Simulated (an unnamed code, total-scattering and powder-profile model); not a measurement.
# LiCu₃S₃: G(r) from the structure

Space group Pm-3m (no. 221), a = 4.7789 Å.

| site | atom | x | y | z |
| --- | --- | --- | --- | --- |
| 3d | Cu | 1/2 | 0 | 0 |
| 3c | S | 0 | 1/2 | 1/2 |
| 1b | Li | 1/2 | 1/2 | 1/2 |

A made-up structure: cell and coordinates come from a PBE relaxation of a made-up starting structure.

Simulated PDF in the usual small-box form: Gaussian pair peaks weighted by bi bj/⟨b⟩² (atomic numbers for X-rays), the baseline −4πρ₀r, resolution damping and a Fourier cut at Qmax. Settings: X-ray weights (bi = Z), Uiso Cu 0.0079, S 0.0094, Li 0.0155 Å², Qmax 22 Å⁻¹, Qdamp 0.03 Å⁻¹, Qbroad 0 Å⁻¹, δ₂ 2 Å², r up to 10.0 Å.

Predict G(r) up to 10 Å.

| maximum (Å) | G (Å⁻²) | heaviest pairs near it |
| --- | --- | --- |
| 2.39 | 4.7 | Cu–S 2.389 Å, 4 per Cu on average |
| 3.38 | 7.6 | Cu–Cu 3.379 Å, 8 per Cu on average; S–S 3.379 Å, 8 per S on average |
| 4.13 | 3.0 | Cu–S 4.139 Å, 8 per Cu on average |

Weights bi bj/⟨b⟩² an atom pair: Cu–Cu 2.16, Cu–S 1.19, Cu–Li 0.22, S–S 0.66, S–Li 0.12, Li–Li 0.02.

Further pairs under 3.3 Å, not among the heaviest above: S–Li 2.389 Å, 2 per S.

Maxima of clear prominence from the shortest distance on, r in Å (G in Å⁻²): 2.39 (4.7), 3.38 (7.6), 4.13 (3.0), 4.78 (1.0), 5.34 (5.6), 5.85 (6.4), 6.76 (1.4), 7.17 (3.5), 7.56 (2.7), 7.92 (3.3), 8.93 (7.3).

r (Å), G (Å⁻²) and a bar:
```
     1.00      -0.81 ############
     1.20      -0.92 ############
     1.40      -1.15 ###########
     1.60      -1.33 ###########
     1.80      -1.41 ##########
     2.00      -1.55 ##########
     2.20      -0.40 #############
     2.40       4.67 ########################
     2.60      -1.19 ###########
     2.80      -2.24 #########
     3.00      -2.24 #########
     3.20       0.74 ###############
     3.40       7.40 ##############################
     3.60      -1.16 ###########
     3.80      -2.77 #######
     4.00       0.21 ##############
     4.20       2.17 ##################
     4.40      -2.77 #######
     4.60      -1.92 #########
     4.80       0.93 ################
     5.00      -2.78 #######
     5.20       1.30 ################
     5.40       4.72 ########################
     5.60      -1.78 ##########
     5.80       5.61 ##########################
     6.00       0.96 ################
     6.20      -4.67 ###
     6.40      -4.99 ###
     6.60      -2.13 #########
     6.80       1.16 ################
     7.00      -0.64 ############
     7.20       3.29 #####################
     7.40       0.03 ##############
     7.60       2.36 ###################
     7.80       1.06 ################
     8.00       1.99 ##################
     8.20      -2.45 ########
     8.40      -2.85 #######
     8.60      -0.23 #############
     8.80       3.04 ####################
     9.00       5.63 ##########################
     9.20      -5.28 ##
     9.40      -6.14 
     9.60      -3.70 #####
     9.80       2.50 ###################
    10.00       2.98 ####################
```

Partial contributions at the maxima (each with its share of the baseline):

```
r (Å)  Cu-Cu  Cu-S  Cu-Li   S-S  S-Li  Li-Li
 2.40   -0.7   5.4   -0.1  -0.2   0.2    0.0
 3.40    6.3  -1.2    0.6   1.8   0.0    0.0
 4.15   -1.4   4.8   -0.1  -0.4  -0.1    0.0
 4.80    2.2  -1.7   -0.1   0.6  -0.1    0.0
 5.35   -1.8   7.6   -0.1  -0.5   0.3    0.0
 5.85    6.2  -2.1    0.6   1.7  -0.1    0.0
 6.75    3.0  -2.3   -0.1   0.8  -0.1    0.0
 7.15   -2.1   6.0   -0.1  -0.6   0.3    0.0
 7.55    3.7  -2.3    0.4   1.0  -0.1    0.0
 7.90   -2.3   6.4   -0.1  -0.7  -0.1    0.0
 8.95    7.4  -2.8    0.7   2.0  -0.1    0.0
```

Cost of the run (unnamed code, cell relaxation, PBE, spin-polarised, LiCu3S3, 7 atoms, k-mesh 6×6×6, cutoff 420 eV): 17 s of wall time on 4 threads of Arm Neoverse V2, shared host.

[Logs are printed without paths, hosts, clocks, repeated set-up lines and the standing remarks that a program may print on its own settings, such as how far it seeks lower states.]

[A formula made up here can match a known compound.]
